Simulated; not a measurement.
Entries from a set of simulations; values are calculated unless marked as measured.

```
! title: Simulated STM of Au(100)-(3x1)-Cl, hollow site
! method: plane-wave DFT, PBEsol, built-in PAW; Tersoff-Hamann images (and 1 further level or step)
! program: unnamed code
! settings of one run: cutoff 420 eV, 8×20×1 k-mesh, Fermi-Dirac occupations, smearing width 0.05 eV, surface Au(100)-(3x1)-Cl, hollow site, biases (-0.1, -0.5, -1, 0.1, 0.5, 1) V, heights (2.5, 4) Å, PAW set soft 2
! cost: 4 runs, 6.5 min in all on 4 threads of Arm Neoverse V2, shared host (the runs of this entry)
! notes: This run has no spin polarisation although its electron count is odd. The program’s warnings: published levels not confirmed and xc potential rough in thin density. Windows of 0.1 eV or less hold few states of the mesh, so their images are sensitive to sampling. The in-plane cell was held at the value typed in, not relaxed. Spin-orbit coupling is left out, which matters for the bands of elements this heavy.
! work function: 5.74 eV
! filled states, sample bias -0.1 V, setpoint the mean density at 2.5 Å: corrugation 1.1 Å, highest over Cl
! filled states, sample bias -0.1 V, setpoint the mean density at 4 Å: corrugation 0.70 Å, highest over Cl
! filled states, sample bias -0.5 V, setpoint the mean density at 2.5 Å: corrugation 1.3 Å, highest over Cl
! filled states, sample bias -0.5 V, setpoint the mean density at 4 Å: corrugation 0.98 Å, highest over Cl
! filled states, sample bias -1 V, setpoint the mean density at 4 Å: corrugation 1.2 Å, highest over Cl
! empty states, sample bias +0.1 V, setpoint the mean density at 2.5 Å: corrugation 1.4 Å, highest over Cl
! empty states, sample bias +0.1 V, setpoint the mean density at 4 Å: corrugation 1.0 Å, highest over Cl
! empty states, sample bias +0.5 V, setpoint the mean density at 2.5 Å: corrugation 1.1 Å, highest over Cl
! empty states, sample bias +0.5 V, setpoint the mean density at 4 Å: corrugation 0.75 Å, highest over Cl
! empty states, sample bias +1 V, setpoint the mean density at 2.5 Å: corrugation 1.1 Å, highest over Cl
! empty states, sample bias +1 V, setpoint the mean density at 4 Å: corrugation 0.79 Å, highest over Cl
CELL_PARAMETERS angstrom
8.65499 0.00000 0.00000
0.00000 2.88500 0.00000
0.00000 0.00000 24.43506
ATOMIC_POSITIONS crystal
Au 0.16667 0.50000 0.34786
Au 0.50000 0.50000 0.34786
Au 0.83333 0.50000 0.34786
Au 0.00000 0.00000 0.43135
Au 0.33333 0.00000 0.43135
Au 0.66667 0.00000 0.43135
Au 0.16667 0.50000 0.51563
Au 0.49690 0.50000 0.51449
Au 0.83644 0.50000 0.51449
Au 0.98624 0.00000 0.59884
Au 0.34709 0.00000 0.59884
Au 0.66667 0.00000 0.59599
Cl 0.16667 0.50000 0.66961
```

```
! title: Simulated STM of Cu(110)-(2x1)-Fe surface alloy
! method: plane-wave DFT, PBE-D3(BJ), built-in PAW; Tersoff-Hamann images (and 1 further level or step)
! program: unnamed code
! settings of one run: cutoff 420 eV, 16×12×1 k-mesh, Fermi-Dirac occupations, smearing width 0.05 eV, collinear spin, surface Cu(110)-(2x1)-Fe surface alloy, biases (-0.3, -1, -2, 0.3, 1, 2) V, heights (3, 4.5) Å, PAW set soft 2, starting moments 0 0 0 0 0 0 0 0 0 3 μB
! cost: 4 runs, 49 min in all on 4 threads of Arm Neoverse V2, shared host (the runs of this entry)
! notes: The run is spin-polarised, with a total moment of 3.25 μB a cell (absolute 3.69). The program’s warnings: dispersion switch in reach, published levels not confirmed and xc potential rough in thin density. The in-plane cell was held at the value typed in, not relaxed.
! work function: 4.00 eV
! filled states, sample bias -0.3 V, setpoint the mean density at 3 Å: corrugation 0.57 Å, highest over Fe
! filled states, sample bias -0.3 V, setpoint the mean density at 4.5 Å: corrugation 0.22 Å, highest over Fe
! filled states, sample bias -1 V, setpoint the mean density at 3 Å: corrugation 0.32 Å, highest over Fe
! filled states, sample bias -1 V, setpoint the mean density at 4.5 Å: corrugation 0.13 Å, highest over Fe
! filled states, sample bias -2 V, setpoint the mean density at 3 Å: corrugation 0.30 Å, highest over Fe
! filled states, sample bias -2 V, setpoint the mean density at 4.5 Å: corrugation 0.12 Å, highest over Fe
! empty states, sample bias +0.3 V, setpoint the mean density at 3 Å: corrugation 0.81 Å, highest over Fe
! empty states, sample bias +0.3 V, setpoint the mean density at 4.5 Å: corrugation 0.59 Å, highest over Fe
! empty states, sample bias +1 V, setpoint the mean density at 3 Å: corrugation 0.46 Å, highest over Fe
! empty states, sample bias +1 V, setpoint the mean density at 4.5 Å: corrugation 0.18 Å, highest over Fe
! empty states, sample bias +2 V, setpoint the mean density at 3 Å: corrugation 0.65 Å, highest over Fe
! empty states, sample bias +2 V, setpoint the mean density at 4.5 Å: corrugation 0.32 Å, highest over Fe
CELL_PARAMETERS angstrom
3.61000 0.00000 0.00000
0.00000 5.10531 0.00000
0.00000 0.00000 22.40531
ATOMIC_POSITIONS crystal
Cu 0.00000 0.00000 0.37937
Cu 0.00000 0.50000 0.37937
Cu 0.50000 0.25000 0.43634
Cu 0.50000 0.75000 0.43634
Cu 0.00000 0.00000 0.49048
Cu 0.00000 0.50000 0.49232
Cu 0.50000 0.25011 0.54985
Cu 0.50000 0.74989 0.54985
Cu 0.00000 0.00000 0.60018
Fe 0.00000 0.50000 0.60766
```

[Logs are printed without paths, hosts, clocks, repeated set-up lines and the standing remarks that a program may print on its own settings, such as how far it seeks lower states.]

[Hosts, paths, dates, database ids (printed as entryN), source tags and the programs' standing remarks are cut or masked in the printed files.]
